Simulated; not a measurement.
# MnO2 (1T sheet): how robust is the cRPA U?

Wanted: the sensitivity and cost of U and J for MnO2 (1T sheet).

Method: constrained RPA on PBEsol, plane waves, PAW.

## Step 1: The starting structure

The cell holds 3 atoms: 1 Mn and 2 O. Its edges and angles: a = 2.735 Å, b = 2.735 Å, c = 28.557 Å, α = 90.0°, β = 90.0°, γ = 120.0°. Vacuum lies along c.

The structure was relaxed with PBEsol. The structure was generated from a model, not taken from a measurement. The runs that relaxed it are not among those shown. The program's search for lower electronic states was switched off, so nothing shows that the state found is the lowest. The default PAW set here is soft_2. Its files were made with PBE. The Coulomb interaction is cut off across the vacuum.

## Step 2: Base: Mn t2g, bands v2 to c1, 6×6×1 mesh, medium accuracy

Constrained RPA screens the interaction with every transition except those inside the target bands, which a later many-body model would treat itself.

input.yaml

```yaml
crystal:
  lattice:
    - [0.0, 1.93377724, 1.93377724]
    - [1.93377724, -1.93377724, 0.0]
    - [16.48760825, 16.48760825, -16.48760825]
  atoms:
    - { symbol: Mn, position: [0.0, 0.0, 0.3217853089] }
    - { symbol: O, position: [0.3333333333, 0.6666666667, 0.3567021927] }
    - { symbol: O, position: [0.6666666667, 0.3333333333, 0.2868684252] }
  periodic: [true, true, false]
kpoints:
  mp_grid: { grid: [9, 9, 1] }
hamiltonian:
  xc: pbesol
scf:
  occupations: { method: gaussian, width: 0.08 }
  n_extra_bands: 19
  max_iter: 150
  lower_state_search: "off"
output:
  crpa:
    kmesh: [6, 6, 1]
    target_bands: [v2, c1]
    projections: [{ species: Mn, l: d, shell: 3, orbitals: [dxz, dyz, dxy] }]
  local_orbitals:
    kmesh: [12, 12, 1]
    orbitals: [{ species: Mn, l: d, shell: 3, orbitals: [dxz, dyz, dxy] }]
    window: { bands: [v2, c1] }
    seedname: lo
```

Command:

```console
dft run input.yaml --threads 8 --pin off --max-ram 14745MiB --backend cpu --events-out ev --progress --plain --runs-dir out
```

Numbers of over 12 decimals in the logs are rounded to 6 here.

Output:

```text
scf.n_extra_bands = 19 over 14 filled bands (N_el = 27.0): the run solves 33 bands
Engine: dft, aarch64-unknown-linux-gnu
Pseudopotentials: kind: paw
Pseudopotential: Mn, paw, valence charge 15, recommended cutoff 420 eV (normal), Mn.paw
Pseudopotential: O, paw, valence charge 6, recommended cutoff 420 eV (normal), O.paw
Functional definition: PBEsol
  exchange = pbesol_x
  correlation = pbesol_c
Crystal: 3 atoms, lattice volume = 184.966 Å³
Basis set: ecut = 420 eV, 3641 PW (Γ)
Bands: 33, of which v1, the nominal top of the filled ones, is band 14 counted from 1 (13 counted from 0)
Symmetry: 12 space group operations
Space group: P-3m1 (ITA 164), of the structure as read, at distance tolerance 5.7e-5 Å
k-points: 12 of 81
Non-local potential: Mn, projectors of the file, l = 0: 3, l = 1: 2, l = 2: 3, l = 3: 1
Non-local potential: O, projectors of the file, l = 0: 2, l = 1: 2, l = 2: 1
PAW form: soft (Blöchl's): semilocal exchange-correlation on the pseudo side does not see the compensation charge
PAW frozen core: Mn, regenerated for the run's functional, and the local potential with it (the file was generated under x = pbe(κ = 0.804, μ = 0.219515), c = pbe(β = 0.066725))
PAW frozen core: O, regenerated for the run's functional, and the local potential with it (the file was generated under x = pbe(κ = 0.804, μ = 0.219515), c = pbe(β = 0.066725))
PAW one-centre angular grid: Mn, 590 points (default); XC on 64 Gauss nodes
PAW one-centre angular grid: O, 110 points (default); XC on 64 Gauss nodes
Initial density: superposition of atomic densities (neutral atoms: chi_scale 0, normalization atom), corrected by the library's trained network
Initial wavefunctions: pseudopotential atomic-orbital guess
Functional: x = pbesol(κ = 0.804, μ = 0.123457), c = pbesol(β = 0.046)
SCF iter   1: F=—  HF=-4989.389729 eV  |F-HF|=—  |Δ(HF+E_count)|=         —  Δρ=7.93e-3  dr2=8.89e-2  ethr=1.77e-3  ⟨swp⟩=10.2  Hψ=2831  notcnv=0  defer=99
preconditioner: auto → LDOS  [metal: Δε(μ)=0.037 eV  Ē_g=18.405 eV  σ=0.080 eV  W_gap=0.25  n_scr=16 (ndim 8)  ℏωp=11.9 eV  f_vac=0.825  D(μ)=4.70/eV (n_scr^D=18)  β→1.0]
SCF iter   2: F=—  HF=-4989.378998 eV  |F-HF|=—  |Δ(HF+E_count)|=   1.07e-2  Δρ=5.63e-3  dr2=2.82e-2  ethr=3.29e-4  ⟨swp⟩=4.6  Hψ=970  notcnv=0  defer=131
SCF iter   3: F=—  HF=-4989.371742 eV  |F-HF|=—  |Δ(HF+E_count)|=   7.26e-3  Δρ=1.54e-3  dr2=3.62e-3  ethr=1.05e-4  ⟨swp⟩=3.2  Hψ=626  notcnv=0  defer=131
SCF iter   4: F=—  HF=-4989.372339 eV  |F-HF|=—  |Δ(HF+E_count)|=   5.96e-4  Δρ=8.36e-4  dr2=5.42e-4  ethr=1.34e-5  ⟨swp⟩=2.3  Hψ=377  notcnv=0  defer=131
SCF iter   5: F=—  HF=-4989.372460 eV  |F-HF|=—  |Δ(HF+E_count)|=   1.22e-4  Δρ=2.09e-4  dr2=6.80e-5  ethr=2.01e-6  ⟨swp⟩=2.9  Hψ=512  notcnv=0  defer=131
SCF iter   6: F=—  HF=-4989.372546 eV  |F-HF|=—  |Δ(HF+E_count)|=   8.56e-5  Δρ=3.99e-5  dr2=2.24e-6  ethr=2.52e-7  ⟨swp⟩=2.7  Hψ=614  notcnv=0  defer=131
SCF iter   7: F=-4989.372558 eV  HF=-4989.372558 eV  |F-HF|=1.51e-7  |Δ(HF+E_count)|=   1.21e-5  Δρ=8.87e-6  dr2=9.12e-8  ethr=3.70e-10  ⟨swp⟩=20.3  Hψ=4088  notcnv=0
SCF 1 converged in 7 iterations: F = -4989.372558 eV  dr2 = 9.12e-8
[...]
NSCF: frozen V_eff on 22 k-points
NSCF: frozen V_eff on 7 k-points
[...]
cRPA screening: q 1/36
cRPA screening: q 2/36
cRPA screening: q 8/36 (q-point 3)
cRPA screening: q 14/36 (q-point 4)
cRPA screening: q 17/36 (q-point 8)
cRPA screening: q 23/36 (q-point 9)
cRPA screening: q 35/36 (q-point 15)
SCF converged after 7 iterations
Free energy (F): -4989.372558 eV
Harris-Foulkes:  -4989.372558 eV  (|F-HF|=1.51e-7)
Internal energy: -4989.357251 eV  (E = F + TS)
E sigma→0 (E₀):  -4989.364905 eV
Entropy (-TS):   -0.015307 eV (-5.102 meV/atom)
Fermi energy:    -7.003579 eV
--- Per-component energies (eV) ---
  E_band       = -775.099000
  E_kinetic    = 653.130153
  E_local      = -65959.982819  (includes V_loc(G=0)·N_el)
  E_nonlocal   = 332.905751
  E_hartree    = 32444.075113
  E_xc         = -259.024254
  E_vxc        = -332.675537  (∫ρ·V_xc dr)
  E_paw        = -1567.519523  (= ΣΔE_a)
  E_vpaw       = -356.615361  (= ΣTr[D̂ρ^β])
  E_aug_tail   = 0.004726  (compensation charges beyond the density's cutoff)
  E_ewald      = 29366.813375
  E_core_change = 0.240226  (= ΣΔE_core)
  E_smearing   = -0.015307  (= −TS)
  E_closure    = -0.000000  (closes the sum)
  Σ components = -4989.372558   (vs F -4989.372558, Δ=0.00e0)
--- Band table (eV; the first three rows and the last of 12) ---
  k-point 0: bands = [... 10 lower, -8.8868, -8.8868, -8.0733, -8.0733, -6.3047, -3.6693, -3.6693, -0.5306, ... 15 higher]
  k-point 1: bands = [... 10 lower, -9.4585, -9.3341, -7.7259, -7.5434, -6.2845, -4.0341, -3.7469, -0.1530, ... 15 higher]
  k-point 2: bands = [... 10 lower, -10.1053, -9.0262, -7.5603, -7.0478, -6.3136, -4.5227, -3.8529, 0.8722, ... 15 higher]
  k-point 11: bands = [... 10 lower, -11.0113, -10.6854, -7.5602, -6.6452, -6.6452, -4.1428, -4.1428, 6.9968, ... 15 higher]
  the weakly bound empty levels are not read free of the cell's end (no_gap_told)
--- cRPA (band scheme, projected local orbitals): target bands 13..15 (1-based), 3 Wannier function(s), 6×6×1 mesh, 30 bands' worth read of 35 solved, ecut_chi 136.0 eV, v(q+G=0) probe_charge, pair densities all_electron ---
  bands read: the sum over 30 bands ends inside a degenerate multiplet in 2 slots, whose members it reads at an even weight; the widest, k=14: bands 30 to 31 (counted from 1) at 1/2 each
  χ-basis size per q: N_G = 646..709
  window electrons = 3.0000, filled by tetrahedron_uncorrected; constrained ε̄⁻¹(q = 0, 0) head = 0.668369; min gauge Gram eig = 0.5981
  Kanamori averages over each shell's own Wannier functions (sites counted from 0, functions from 1):
    Site 0, 3D, 3 of 5 d orbitals (Wannier functions 1, 2, 3; wannier90's mr 2, 3, 5):
      screened: U = 4.0446 eV, U' = 3.1462 eV, J = 0.4265 eV
      screened, to within: U = 1.0e-2 eV, U' = 1.0e-2 eV, J = 9.4e-4 eV
      bare: V = 17.3394 eV, V' = 16.0677 eV, J = 0.5893 eV
  Hermiticity witness max|P − P†| over intra, direct and exchange elements: 8.88e-15 eV (screened), 6.25e-17 eV (bare)
  Reality witness max|Im| over intra, direct and exchange elements: 8.04e-17 eV (screened), 8.22e-17 eV (bare)
```

It took 26 s on 8 threads of Arm Neoverse V2, shared host; peak memory 1.9 GiB; 3 min of CPU time.

Numbers from this step:

```yaml
u: 4.045 eV
u_prime_inter_orbital: 3.146 eV
j: 0.4265 eV
bare_v: 17.34 eV
bare_j: 0.5893 eV
stated_bound_on_u: 0.009902 eV
u_over_bare_v: 0.2333
electrons_in_the_window: 3.000
head_of_the_constrained_inverse_dielectric_matrix: 0.6684
least_eigenvalue_of_the_projection_s_overlap: 0.5981
target_functions: 3
bands_in_the_sums: 30
r_m_s_miss_of_the_model_bands: 0.003680 eV
width_of_the_target_bands: 1.792 eV
weight_of_the_projected_orbitals_in_the_window: 0.7869
```

On the Mn t2g shell, screening brings the on-site interaction from 17.3 eV down to U = 4.04 eV.

## Step 3: Changed: 9×9×1 mesh

input.yaml: that of step 2 with these lines changed.

```diff
@@ -21,9 +21,4 @@
   crpa:
-    kmesh: [6, 6, 1]
+    kmesh: [9, 9, 1]
     target_bands: [v2, c1]
     projections: [{ species: Mn, l: d, shell: 3, orbitals: [dxz, dyz, dxy] }]
-  local_orbitals:
-    kmesh: [12, 12, 1]
-    orbitals: [{ species: Mn, l: d, shell: 3, orbitals: [dxz, dyz, dxy] }]
-    window: { bands: [v2, c1] }
-    seedname: lo
```

Output:

```text
[...]
Crystal: 3 atoms, lattice volume = 184.966 Å³
Basis set: ecut = 420 eV, 3641 PW (Γ)
Bands: 33, of which v1, the nominal top of the filled ones, is band 14 counted from 1 (13 counted from 0)
Symmetry: 12 space group operations
[...]
k-points: 12 of 81
[...]
SCF iter   1: F=—  HF=-4989.389729 eV  |F-HF|=—  |Δ(HF+E_count)|=         —  Δρ=7.93e-3  dr2=8.89e-2  ethr=1.77e-3  ⟨swp⟩=10.2  Hψ=2831  notcnv=0  defer=99
[...]
SCF iter   7: F=-4989.372558 eV  HF=-4989.372558 eV  |F-HF|=1.51e-7  |Δ(HF+E_count)|=   1.21e-5  Δρ=8.87e-6  dr2=9.12e-8  ethr=3.70e-10  ⟨swp⟩=20.3  Hψ=4088  notcnv=0
SCF 1 converged in 7 iterations: F = -4989.372558 eV  dr2 = 9.12e-8
[...]
NSCF: frozen V_eff on 12 k-points
[...]
cRPA screening: q 1/81
cRPA screening: q 2/81
cRPA screening: q 8/81 (q-point 3)
cRPA screening: q 14/81 (q-point 4)
cRPA screening: q 20/81 (q-point 5)
[...]
Internal energy: -4989.357251 eV  (E = F + TS)
E sigma→0 (E₀):  -4989.364905 eV
Entropy (-TS):   -0.015307 eV (-5.102 meV/atom)
Fermi energy:    -7.003579 eV
[...]
--- Band table (eV; the first three rows and the last of 12) ---
  k-point 0: bands = [... 10 lower, -8.8868, -8.8868, -8.0733, -8.0733, -6.3047, -3.6693, -3.6693, -0.5306, ... 15 higher]
  k-point 1: bands = [... 10 lower, -9.4585, -9.3341, -7.7259, -7.5434, -6.2845, -4.0341, -3.7469, -0.1530, ... 15 higher]
  k-point 2: bands = [... 10 lower, -10.1053, -9.0262, -7.5603, -7.0478, -6.3136, -4.5227, -3.8529, 0.8722, ... 15 higher]
  k-point 11: bands = [... 10 lower, -11.0113, -10.6854, -7.5602, -6.6452, -6.6452, -4.1428, -4.1428, 6.9968, ... 15 higher]
  the weakly bound empty levels are not read free of the cell's end (no_gap_told)
[...]
χ-basis size per q: N_G = 644..709
[...]
Site 0, 3D, 3 of 5 d orbitals (Wannier functions 1, 2, 3; wannier90's mr 2, 3, 5):
      screened: U = 4.0433 eV, U' = 3.1487 eV, J = 0.4247 eV
      screened, to within: U = 7.2e-3 eV, U' = 7.2e-3 eV, J = 7.3e-4 eV
      bare: V = 17.2692 eV, V' = 16.0017 eV, J = 0.5873 eV
[...]
[key lines of the parts left out:]
SCF converged after 7 iterations
Free energy (F): -4989.372558 eV
```

It took 77 s on 8 threads; peak memory 2 GiB.

Numbers from this step:

```
U                                                 : 4.043 eV
U prime (inter-orbital)                           : 3.149 eV
J                                                 : 0.4247 eV
bare V                                            : 17.27 eV
bare J                                            : 0.5873 eV
stated bound on U                                 : 0.007134 eV
U over bare V                                     : 0.2341
electrons in the window                           : 3.000
head of the constrained inverse dielectric matrix : 0.6842
least eigenvalue of the projection's overlap      : 0.5910
target functions                                  : 3
bands in the sums                                 : 30
width of the target bands                         : 1.792 eV
weight of the projected orbitals in the window    : 0.7869
```

On the Mn t2g shell, screening brings the on-site interaction from 17.3 eV down to U = 4.04 eV.

## Step 4: Changed: accuracy high

input.yaml: that of step 3 with these lines changed.

```diff
@@ -21,4 +21,5 @@
   crpa:
-    kmesh: [9, 9, 1]
+    kmesh: [6, 6, 1]
     target_bands: [v2, c1]
     projections: [{ species: Mn, l: d, shell: 3, orbitals: [dxz, dyz, dxy] }]
+    accuracy: high
```

Output:

```text
[...]
Crystal: 3 atoms, lattice volume = 184.966 Å³
Basis set: ecut = 420 eV, 3641 PW (Γ)
Bands: 33, of which v1, the nominal top of the filled ones, is band 14 counted from 1 (13 counted from 0)
Symmetry: 12 space group operations
[...]
k-points: 12 of 81
[...]
the weakly bound empty levels are not read free of the cell's end (no_gap_told)
[...]
χ-basis size per q: N_G = 646..709
[...]
Site 0, 3D, 3 of 5 d orbitals (Wannier functions 1, 2, 3; wannier90's mr 2, 3, 5):
      screened: U = 4.0460 eV, U' = 3.1473 eV, J = 0.4267 eV
      screened, to within: U = 9.1e-4 eV, U' = 9.1e-4 eV, J = 7.4e-5 eV
      bare: V = 17.3394 eV, V' = 16.0677 eV, J = 0.5893 eV
[...]
[key lines of the parts left out:]
SCF converged after 7 iterations
Free energy (F): -4989.372558 eV
Fermi energy:    -7.003579 eV
```

Wall time 32 s (8 threads); peak memory 1.9 GiB; 3.8 min of CPU time.

This step gave:

```
U                                                 : 4.046 eV
U prime (inter-orbital)                           : 3.147 eV
J                                                 : 0.4267 eV
bare V                                            : 17.34 eV
bare J                                            : 0.5893 eV
stated bound on U                                 : 9.02e-4 eV
U over bare V                                     : 0.2333
electrons in the window                           : 3.000
head of the constrained inverse dielectric matrix : 0.6684
least eigenvalue of the projection's overlap      : 0.5981
target functions                                  : 3
bands in the sums                                 : 30
width of the target bands                         : 1.792 eV
weight of the projected orbitals in the window    : 0.7869
```

On the Mn t2g shell, screening brings the on-site interaction from 17.3 eV down to U = 4.05 eV.

## Step 5: Changed: accuracy low

input.yaml: that of step 4 with these lines changed.

```diff
@@ -24,2 +24,2 @@
     projections: [{ species: Mn, l: d, shell: 3, orbitals: [dxz, dyz, dxy] }]
-    accuracy: high
+    accuracy: low
```

Output:

```text
[...]
Crystal: 3 atoms, lattice volume = 184.966 Å³
Basis set: ecut = 420 eV, 3641 PW (Γ)
Bands: 33, of which v1, the nominal top of the filled ones, is band 14 counted from 1 (13 counted from 0)
Symmetry: 12 space group operations
[...]
k-points: 12 of 81
[...]
the weakly bound empty levels are not read free of the cell's end (no_gap_told)
[...]
χ-basis size per q: N_G = 646..709
[...]
Site 0, 3D, 3 of 5 d orbitals (Wannier functions 1, 2, 3; wannier90's mr 2, 3, 5):
      screened: U = 4.0316 eV, U' = 3.1352 eV, J = 0.4255 eV
      screened, to within: U = 7.0e-2 eV, U' = 7.0e-2 eV, J = 6.6e-3 eV
      bare: V = 17.3394 eV, V' = 16.0677 eV, J = 0.5893 eV
[...]
[key lines of the parts left out:]
SCF converged after 7 iterations
Free energy (F): -4989.372558 eV
Fermi energy:    -7.003579 eV
```

Elapsed: 18 s, on 8 threads; peak memory 1.8 GiB.

This step gave:

```
U                                                 : 4.032 eV
U prime (inter-orbital)                           : 3.135 eV
J                                                 : 0.4255 eV
bare V                                            : 17.34 eV
bare J                                            : 0.5893 eV
stated bound on U                                 : 0.06944 eV
U over bare V                                     : 0.2325
electrons in the window                           : 3.000
head of the constrained inverse dielectric matrix : 0.6684
least eigenvalue of the projection's overlap      : 0.5981
target functions                                  : 3
bands in the sums                                 : 30
width of the target bands                         : 1.792 eV
weight of the projected orbitals in the window    : 0.7869
```

On the Mn t2g shell, screening brings the on-site interaction from 17.3 eV down to U = 4.03 eV.

[end of part 1 of 2]

[Paths, hosts, dates, memory and timing lines, banners, echoed tables and standing remarks are left out of the program output.]

[Logs are printed without paths, hosts, clocks, repeated set-up lines and the standing remarks that a program may print on its own settings, such as how far it seeks lower states.]

[Runs of the session that timed out or met a known fault of the program may be left out.]

[Hosts, paths, dates, database ids (printed as entryN), source tags and the programs' standing remarks are cut or masked in the printed files.]
